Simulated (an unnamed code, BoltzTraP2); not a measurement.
# ScAgTe2 (invented, alpha-NaFeO2 type): band edges, effective masses and transport

How do electrons and holes move in ScAgTe2 (invented, alpha-NaFeO2 type)? Find the band edges, their curvature and the transport coefficients against doping.

Main program and level: unnamed code; DFT PBEsol, scalar-relativistic, plane waves, PAW.

This is a report of a sequence of runs, with most program output left out.

**1. The structure**

Symmetry: R-3m, No. 166, trigonal system. The conventional cell has a = 4.465 Å, b = 4.465 Å, c = 21.876 Å, α = 90.00°, β = 90.00°, γ = 120.00°. Ag has 6 Te at 3.16 Å nearest. Nearest to Sc lie 6 Te at 3.16 Å. Nearest to Te lie 3 Ag at 3.16 Å and 3 Sc at 3.16 Å. Farther neighbours and most contacts between anions are not listed.

**2. A first look on a coarse mesh**

A coarse mesh with broad smearing shows cheaply whether there is a gap and how far the cell is from rest. The later settings follow from it.

Input file input.yaml:

```yaml
crystal:
  lattice:
    - [2.23269, 1.289044, 7.291934]
    - [-2.23269, 1.289044, 7.291934]
    - [0.0, -2.578088, 7.291934]
  atoms:
    - { symbol: Ag, position: [1.0, 0.0, 0.0] }
    - { symbol: Sc, position: [0.5, 0.5, 0.5] }
    - { symbol: Te, position: [0.25, 0.25, 0.25] }
    - { symbol: Te, position: [0.75, 0.75, 0.75] }
kpoints:
  mp_grid: { grid: [6, 6, 6] }
hamiltonian:
  xc: pbesol
scf:
  occupations: { method: gaussian, width: 0.1 }
output:
  forces: true
  stress: true
  eigenvalues: true
```

Run with:

```bash
$ dft run input.yaml --threads 2 --pin off --max-ram 5120MiB --backend cpu --events-out ev --progress --plain --runs-dir out
```

The job ended after 3.5 s (2 threads of Arm Neoverse V2, shared host; peak memory 0.46 GiB).

This step gave:

| Quantity | Value |
| --- | --- |
| free energy | -23438.6445 eV |
| pressure | -8.494 GPa |
| energy per atom | -5859.6611 eV |
| volume per atom | 31.48 Å³ |
| VBM k | -0.5, -0.5, -0.5 |
| CBM k | 0, -0.5, -0.5 |
| gap on the ground-state mesh | 0.4740 eV |
| direct gap on the ground-state mesh | 0.8531 eV |

Force by atom:

```csv
atom,x (eV/Å),y (eV/Å),z (eV/Å),size
Ag1,0.000,0.000,0.000,0.000
Sc2,0.000,0.000,0.000,0.000
Te3,0.000,0.000,-0.568,0.568
Te4,0.000,0.000,0.568,0.568
```

The cell starts stretched (-8.5 GPa), and the mesh shows a gap of 0.47 eV.

**3. Rough relaxation**

The start is far from rest, so a rough relaxation on the coarse mesh comes first.

input.yaml, as its differences from that of step 2:

```diff
@@ -20 +20,6 @@
   eigenvalues: true
+relax:
+  adjacent_minimum: "off"
+  f_tol: 0.05
+  max_steps: 80
+  cell: { stress_tol: 0.5 }
```

The job ended after 24 s (2 threads; peak memory 0.49 GiB).

Step by step:

```csv
step,energy less that of the first step (eV),largest force component (eV/Å),pressure (GPa),volume (Å³)
1,0.0000,0.5677,-8.49,125.92
2,-0.7083,0.2687,-2.82,108.49
3,-0.6759,0.6341,3.67,96.53
4,-0.7854,0.1003,-0.37,103.01
5,-0.7882,0.0054,0.01,102.19
6*,-0.7852,0.0052,-0.01,102.19
```

Relaxation steps marked * repeat the geometry before them on a plane-wave basis chosen anew for their cell, so energy and pressure can jump there. Relaxation step 3 was tried and not accepted.

Forces are held to the 12 operations that the run works with; a distortion that breaks them can't arise in this run.

```csv
"conventional cell, symmetrised",before,after,change
a (Å),4.465,4.152,-7.0 %
b (Å),4.465,4.152,-7.0 %
c (Å),21.876,20.530,-6.2 %
volume (Å³/atom),31.48,25.55,-18.8 %
```

The atoms that moved most (Å, as changes of fractional coordinates times the final cell):

```csv
atom,dx,dy,dz,length
Te3,0.000,0.000,-0.033,0.033
Te4,0.000,0.000,0.033,0.033
```

Final coordinates:

```xyz
4
Lattice="2.0762 1.1987 6.8433 -2.0762 1.1987 6.8433 0.0000 -2.3974 6.8433" Properties=species:S:1:pos:R:3 pbc="T T T"
Ag    2.0762    1.1987    6.8433
Sc    0.0000    0.0000   10.2649
Te    0.0000    0.0000    5.0997
Te    0.0000    0.0000   15.4301
```

This step gave:

```
free energy                         : -23439.4298 eV
energy at zero smearing             : -23439.4293 eV
smearing term TS                    : 9.91e-4 eV
pressure                            : -0.006887 GPa
energy per atom                     : -5859.8573 eV
volume per atom                     : 25.55 Å³
gap on the ground-state mesh        : 0.1136 eV
direct gap on the ground-state mesh : 0.7164 eV
```

The relaxation ends with a largest force component of 0.0052 eV/Å and a pressure of -0.01 GPa.

**4. Relaxation**

Gaps and masses hang on the geometry, which is therefore relaxed at this level first.

Input file input.yaml:

```yaml
crystal:
  lattice:
    - [2.0762058595, 1.1986980119, 6.8432880495]
    - [-2.0762058595, 1.1986980119, 6.8432880495]
    - [0.0, -2.3973960237, 6.8432880495]
  atoms:
    - { symbol: Ag, position: [1.0, 0.0, 0.0] }
    - { symbol: Sc, position: [0.5, 0.5, 0.5] }
    - { symbol: Te, position: [0.2484057646, 0.2484057646, 0.2484057646] }
    - { symbol: Te, position: [0.7515942354, 0.7515942354, 0.7515942354] }
kpoints:
  mp_grid: { grid: [12, 12, 12] }
hamiltonian:
  xc: pbesol
scf:
  occupations: { method: gaussian, width: 0.01 }
output:
  forces: true
  stress: true
  eigenvalues: true
  write_density: true
  write_potential: true
  elf: true
  volumetric_format: npy
relax:
  adjacent_minimum: "off"
  f_tol: 0.005
  max_steps: 80
  cell: { stress_tol: 0.05 }
```

It took 67 s on 2 threads; peak memory 0.8 GiB.

The steps of the relaxation:

```csv
step,energy less that of the first step (eV),largest force component (eV/Å),pressure (GPa),volume (Å³)
1,0.0000,0.0106,-0.04,102.19
2,0.0000,0.0138,0.01,102.06
3,-0.0001,0.0001,0.00,102.10
4*,0.0000,0.0001,0.00,102.10
```

Relaxation steps marked * repeat the geometry before them on a plane-wave basis chosen anew for their cell, so energy and pressure can jump there.

The run keeps the 12 symmetry operations that it works with, so distortions that break them were not tested.

```csv
"conventional cell, symmetrised",before,after,change
a (Å),4.152,4.149,-0.1 %
b (Å),4.152,4.149,-0.1 %
c (Å),20.530,20.540,+0.1 %
volume (Å³/atom),25.55,25.52,-0.1 %
```

Final coordinates:

```xyz
4
Lattice="2.0747 1.1979 6.8468 -2.0747 1.1979 6.8468 0.0000 -2.3957 6.8468" Properties=species:S:1:pos:R:3 pbc="T T T"
Ag    2.0747    1.1979    6.8468
Sc    0.0000    0.0000   10.2702
Te    0.0000    0.0000    5.1039
Te    0.0000    0.0000   15.4366
```

Numbers from this step:

```
free energy                         : -23439.4427 eV
pressure                            : 0.004707 GPa
energy per atom                     : -5859.8607 eV
volume per atom                     : 25.52 Å³
gap on the ground-state mesh        : 0.1082 eV
direct gap on the ground-state mesh : 0.7197 eV
```

Electrostatic potential energy in the ac plane of the cell as run, not the conventional one, at fractional y = 0.000, with atoms of Ag within 0.2 Å of it. With pseudopotentials it is smooth inside the atoms' cores, unlike the true potential.

Values in eV, 11 rows by 16 columns, each cell a mean:
```
-23 -23 -12   7  13  13  12  12  13  14  14  14  14  13   5 -14
 -2 -16 -19  -7   9  12  10   7   8  11  13  14  14  15  14  11
 13   9   2   0   6  11  11   5  -3  -1   7  12  13  14  14  14
 13  12  12  11  11  12  13  11   2  -8  -8   2  10  13  14  14
 13  11   9   8  10  13  14  14  12   5  -5  -8   1  10  13  14
 14  12   9   0  -3   4  11  14  14  13  10   3   0   5  11  13
 14  14  12   7  -4  -9  -3   7  13  14  13  12  10   9  11  13
 14  14  14  12   8  -1  -8  -5   6  12  12  11  10  11  12  13
 14  14  14  14  13  11   6   0   1   9  11   9  -1  -5   1  10
  1  12  14  15  14  14  13  11   9  10  11  12   3 -16 -22 -15
-22  -9   9  14  14  14  14  14  13  13  13  13  12   1 -19 -24
```
Columns run along a (7.3 Å; values clipped at the 3rd and 97th percentile), rows up along c (7.3 Å). Atoms in or near the plane, at fractional coordinates: Ag at (0.00, 0.00).

Valence density in the ac plane of the cell as run, not the conventional one, at fractional y = 0.000, with atoms of Ag within 0.2 Å of it. It is the smooth field of the valence electrons, not physical close to the nuclei.

Values in e/Å³, 11 rows by 16 columns, each cell a mean:
```
14 12  4  0  0  0  0  0  0  0  0  0  0  0  1  5
 2  5  5  2  0  0  0  0  0  0  0  0  0  0  0  0
 0  0  1  1  0  0  0  0  1  1  0  0  0  0  0  0
 0  0  0  0  0  0  0  0  0  1  1  0  0  0  0  0
 0  0  0  0  0  0  0  0  0  0  1  1  0  0  0  0
 0  0  0  0  1  0  0  0  0  0  0  0  0  0  0  0
 0  0  0  0  1  1  1  0  0  0  0  0  0  0  0  0
 0  0  0  0  0  1  1  1  0  0  0  0  0  0  0  0
 0  0  0  0  0  0  0  1  0  0  0  0  1  1  1  0
 1  0  0  0  0  0  0  0  0  0  0  0  1  4  8  5
12  3  0  0  0  0  0  0  0  0  0  0  0  1  7 16
```
Columns run along a (7.3 Å), rows up along c (7.3 Å). Atoms in or near the plane, at fractional coordinates: Ag at (0.00, 0.00).

ELF in the ac plane of the cell as run, not the conventional one, at fractional y = 0.000, with atoms of Ag within 0.2 Å of it. It is the smooth field of the valence electrons, not physical close to the nuclei.

Values, 11 rows by 16 columns, each cell a mean:
```
0.71 0.67 0.44 0.19 0.22 0.44 0.54 0.50 0.36 0.24 0.21 0.20 0.13 0.12 0.23 0.48
0.31 0.49 0.52 0.36 0.18 0.34 0.58 0.63 0.64 0.56 0.33 0.14 0.08 0.07 0.09 0.15
0.18 0.19 0.25 0.29 0.21 0.18 0.43 0.59 0.56 0.60 0.64 0.50 0.21 0.08 0.10 0.16
0.40 0.42 0.33 0.23 0.16 0.14 0.19 0.47 0.58 0.52 0.54 0.63 0.59 0.31 0.15 0.24
0.41 0.60 0.61 0.56 0.46 0.29 0.14 0.16 0.44 0.58 0.54 0.53 0.61 0.62 0.38 0.22
0.26 0.49 0.64 0.59 0.56 0.58 0.49 0.24 0.12 0.30 0.52 0.58 0.57 0.62 0.61 0.37
0.28 0.23 0.48 0.65 0.57 0.52 0.55 0.57 0.33 0.13 0.16 0.30 0.46 0.56 0.60 0.51
0.28 0.15 0.16 0.41 0.63 0.60 0.53 0.54 0.58 0.35 0.15 0.16 0.18 0.22 0.30 0.35
0.15 0.11 0.07 0.10 0.28 0.55 0.64 0.60 0.58 0.56 0.29 0.18 0.30 0.35 0.27 0.17
0.27 0.13 0.08 0.08 0.10 0.18 0.38 0.58 0.63 0.62 0.48 0.22 0.24 0.48 0.59 0.49
0.67 0.40 0.17 0.13 0.21 0.27 0.25 0.26 0.36 0.47 0.46 0.31 0.16 0.27 0.55 0.75
```
Columns run along a (7.3 Å), rows up along c (7.3 Å). Atoms in or near the plane, at fractional coordinates: Ag at (0.00, 0.00).

**5. Tighter thresholds**

The runs that follow take small differences, which need a base closer to rest than an ordinary relaxation gives.

Input file input.yaml:

```yaml
crystal:
  lattice:
    - [2.0747495008, 1.1978571828, 6.8468103765]
    - [-2.0747495008, 1.1978571828, 6.8468103765]
    - [0.0, -2.3957143656, 6.8468103765]
  atoms:
    - { symbol: Ag, position: [1.0, 0.0, 0.0] }
    - { symbol: Sc, position: [0.5, 0.5, 0.5] }
    - { symbol: Te, position: [0.248478799, 0.248478799, 0.248478799] }
    - { symbol: Te, position: [0.751521201, 0.751521201, 0.751521201] }
kpoints:
  mp_grid: { grid: [12, 12, 12] }
hamiltonian:
  xc: pbesol
scf:
  occupations: { method: gaussian, width: 0.01 }
output:
  forces: true
  stress: true
  eigenvalues: true
relax:
  adjacent_minimum: "off"
  f_tol: 0.001
  max_steps: 60
  cell: { stress_tol: 0.01 }
```

The job ended after 36 s (2 threads; peak memory 0.79 GiB).

Little changed from the start: no atom moved by 0.005 Å and no cell edge by 0.1 %.

**6. Bands over the whole zone**

Transport needs the bands over the whole zone. They are solved at fixed density on 18×18×18 points, with empty bands.

input.yaml, the sections that differ from step 5:

```yaml
kpoints:
  mp_grid: { grid: [12, 12, 12] }
  band_path:
    path:
      - [[0.0, 0.0, 0.0], [0.5, 0.5, 0.5], [0.81292807, 0.18707193, 0.5]]
      - [[0.5, -0.18707193, 0.18707193], [0.5, 0.0, 0.0], [0.0, 0.0, 0.0], [0.34353597, -0.34353597, 0.0]]
      - [[0.65646403, 0.0, 0.34353597], [0.5, 0.0, 0.5], [0.0, 0.0, 0.0]]
    npoints: 8
scf:
  occupations: { method: gaussian, width: 0.01 }
  n_extra_bands: 10
output:
  eigenvalues: true
  boltztrap: { nscf_kmesh: [18, 18, 18] }
checkpoint:
  read: start.run
  write: ck
  compress: false
  write_wavefunctions: false
  write_every: 100000
# crystal, hamiltonian: as in step 5
# relax: removed
```

It took 50 s on 2 threads; peak memory 1.2 GiB; 98 s of CPU time.

The electronic bands at the labelled points (eV, zero at the Fermi level of the run; v1 is the highest filled band, c1 the lowest empty one):

```csv
point,v4,v3,v2,v1,c1,c2,c3,c4
Γ,-1.81,-0.79,-0.69,-0.69,0.71,0.71,0.75,2.30
halfway,-2.06,-1.94,-0.35,-0.35,0.69,0.69,0.93,2.72
T,-2.25,-2.25,-0.05,-0.05,0.67,0.67,0.91,2.49
halfway,-2.67,-2.10,-1.98,-1.08,0.63,0.81,1.65,2.07
H2,-3.26,-3.12,-1.78,-1.39,0.64,0.97,1.45,1.69
jump to H0,-3.26,-3.12,-1.78,-1.39,0.64,0.97,1.45,1.69
halfway,-3.34,-2.81,-1.92,-1.62,0.85,0.93,1.42,1.47
L,-3.48,-2.67,-1.71,-1.07,0.29,1.41,1.54,2.10
halfway,-2.68,-2.12,-1.12,-0.98,0.49,1.08,1.36,1.89
Γ,-1.81,-0.79,-0.69,-0.69,0.71,0.71,0.75,2.30
halfway,-3.20,-2.06,-1.88,-0.80,0.63,1.13,1.24,1.49
S0,-3.43,-3.01,-1.84,-1.41,0.62,1.03,1.42,1.65
jump to S2,-3.43,-3.01,-1.84,-1.41,0.62,1.03,1.42,1.65
halfway,-3.03,-2.73,-1.48,-1.34,0.22,1.29,1.37,1.80
F,-2.45,-2.38,-1.60,-1.24,0.05,0.91,1.43,1.55
halfway,-2.96,-2.32,-0.83,-0.69,0.52,1.07,1.30,2.19
Γ,-1.81,-0.79,-0.69,-0.69,0.71,0.71,0.75,2.30
```

The path shows an indirect gap of 0.11 eV (valence top at T, conduction bottom at F). The least direct gap is 0.72 eV.

**7. Search between mesh points**

An extremum need not lie on a mesh point. Small steps around each candidate give slope and curvature, and a Newton step moves towards the true extremum.

input.yaml, the sections that differ from step 6:

```yaml
kpoints:
  mp_grid: { grid: [12, 12, 12] }
output:
  eigenvalues: true
  eigenstates:
    kpoints:
      - [0.055555556, 0.111111111, -0.055555556]
      - [0.07183665, 0.094830016, -0.055555556]
      - [0.06495545, 0.120511006, -0.074355344]
      - [0.109284244, 0.164839799, -0.001826868]
      - [0.073714757, 0.106245368, -0.068849014]
      - [0.060421299, 0.092951909, -0.042262097]
      - [0.105059948, 0.137590558, -0.017563636]
      - [0.029076108, 0.061606719, -0.093547475]
      - [0.100194204, 0.15574976, -0.030857094]
      - [0.024210365, 0.079765921, -0.106840933]
      - [0.039274461, 0.127392206, -0.055555556]
      - [0.046155661, 0.101711217, -0.036755767]
      - [0.001826868, 0.057382423, -0.109284244]
      - [0.037396354, 0.115976855, -0.042262097]
      - [0.050689812, 0.129270313, -0.068849014]
      - [0.006051163, 0.084631664, -0.093547475]
      - [0.082035003, 0.160615503, -0.017563636]
      - [0.010916907, 0.066472462, -0.080254017]
      - [0.086900746, 0.142456302, -0.004270178]
# crystal, hamiltonian, scf, checkpoint: as in step 6
```

Wall time 17 s (2 threads); peak memory 0.77 GiB.

**8. Locating the extrema**

input.yaml, the sections that differ from step 7:

```yaml
output:
  eigenvalues: true
  eigenstates:
    kpoints:
      - [-0.00424242, 0.091004124, -0.08881376]
      - [0.001184611, 0.085577092, -0.08881376]
      - [-0.001109122, 0.094137422, -0.095080356]
      - [0.013667143, 0.108913686, -0.070904197]
      - [0.001810647, 0.089382209, -0.093244913]
      - [-0.002620506, 0.084951056, -0.084382607]
      - [0.012259044, 0.099830606, -0.076149787]
      - [-0.013068902, 0.074502659, -0.101477733]
      - [0.010637129, 0.105883673, -0.080580939]
      - [-0.014690817, 0.080555727, -0.105908886]
      - [-0.009669452, 0.096431155, -0.08881376]
      - [-0.007375718, 0.087870825, -0.082547164]
      - [-0.022151983, 0.073094561, -0.106723323]
      - [-0.010295487, 0.092626038, -0.084382607]
      - [-0.005864335, 0.097057191, -0.093244913]
      - [-0.020743884, 0.082177641, -0.101477733]
      - [0.004584062, 0.107505588, -0.076149787]
      - [-0.01912197, 0.076124574, -0.09704658]
      - [0.006205977, 0.10145252, -0.071718634]
# crystal, kpoints, hamiltonian, scf, checkpoint: as in step 7
```

Wall time 16 s (2 threads); peak memory 0.77 GiB.

**9. Effective masses**

The curvature is taken from levels at small steps around each extremum, in 13 directions and at two step lengths.

input.yaml, the sections that differ from step 8:

```yaml
output:
  eigenvalues: true
  eigenstates:
    kpoints:
      - [0.0, -0.5, -0.5]
      - [0.002641653, -0.502641653, -0.5]
      - [0.001525159, -0.498474841, -0.503050318]
      - [0.00871763, -0.49128237, -0.49128237]
      - [0.002946381, -0.50078948, -0.502156901]
      - [0.00078948, -0.502946381, -0.497843099]
      - [0.008032226, -0.495703636, -0.493835705]
      - [-0.004296364, -0.508032226, -0.506164295]
      [... 204 more points cut here ...]
# crystal, kpoints, hamiltonian, scf, checkpoint: as in step 8
```

The job ended after 26 s (2 threads; peak memory 0.77 GiB; 52 s of CPU time).

This step gave:

```
gap                             : 0.1082 eV
least direct gap at the extrema : 0.7197 eV
```

Principal masses from central differences at 0.008 and 0.03 1/Å; none where several bands meet, where no mass tensor could be fitted or where the gap at the point is too small for a parabola. Band extrema:

```csv
band,point,k1,k2,k3,valleys in the zone,degeneracy,E - E_VBM (eV),direct gap there (eV),m1 (m_e),m2 (m_e),m3 (m_e),DOS mass of one valley (m_e),conductivity mass (m_e),non-parabolicity (1/eV)
conduction,F,0,-0.5,-0.5,3,1,0.1082,1.294,0.306,1.12,1.3,0.765,0.609,-
conduction,T,-0.5,-0.5,-0.5,1,2,0.7197,0.7197,-,-,-,-,-,-
valence,T,-0.5,-0.5,-0.5,1,2,0,0.7197,-,-,-,-,-,-
valence,Γ-S_0 0.26,0,0.0894,-0.0894,6,1,-0.3435,1.108,0.187,0.381,0.937,0.405,0.332,-
```

Cartesian directions of the cell. Directional masses, by row:

```csv
band,point,branch from the edge,offset from the edge (eV),m along 100 (m_e),m along 010 (m_e),m along 001 (m_e),m along 110 (m_e),m along 101 (m_e),m along 011 (m_e),m along 111 (m_e)
conduction,F,1,0,0.674,0.917,0.425,0.616,1.14,0.893,1.29
conduction,T,1,0,0.314,0.317,5.52,0.316,0.68,0.788,0.448
conduction,T,2,0,0.25,0.248,5.52,0.249,0.437,0.41,0.373
valence,T,1,0,0.194,0.194,0.558,0.194,0.36,0.192,0.37
valence,T,2,0,0.0817,0.0817,0.558,0.0817,0.129,0.189,0.0991
valence,Γ-S_0 0.26,1,0,0.542,0.423,0.207,0.604,0.468,0.344,0.695
```

Band alignment, in eV, zero at the valence-band maximum:

```csv
,energy (eV)
conduction F,0.11
conduction T,0.72
conduction T,0.72
valence T,0.00
valence T,0.00
valence Γ-S_0 0.26,-0.34
```

The refined gap is 0.108 eV, within a few meV of the value on the ground-state mesh. Spin–orbit coupling is left out, and with these heavy atoms it can move the edges and change the masses.

(Continued in part 2 of 2.)

[Launcher and loader lines and one remark on files are left out of these logs.]

[Logs are printed without paths, hosts, clocks, repeated set-up lines and the standing remarks that a program may print on its own settings, such as how far it seeks lower states.]

[Hosts, paths, dates, database ids (printed as entryN), source tags and the programs' standing remarks are cut or masked in the printed files.]
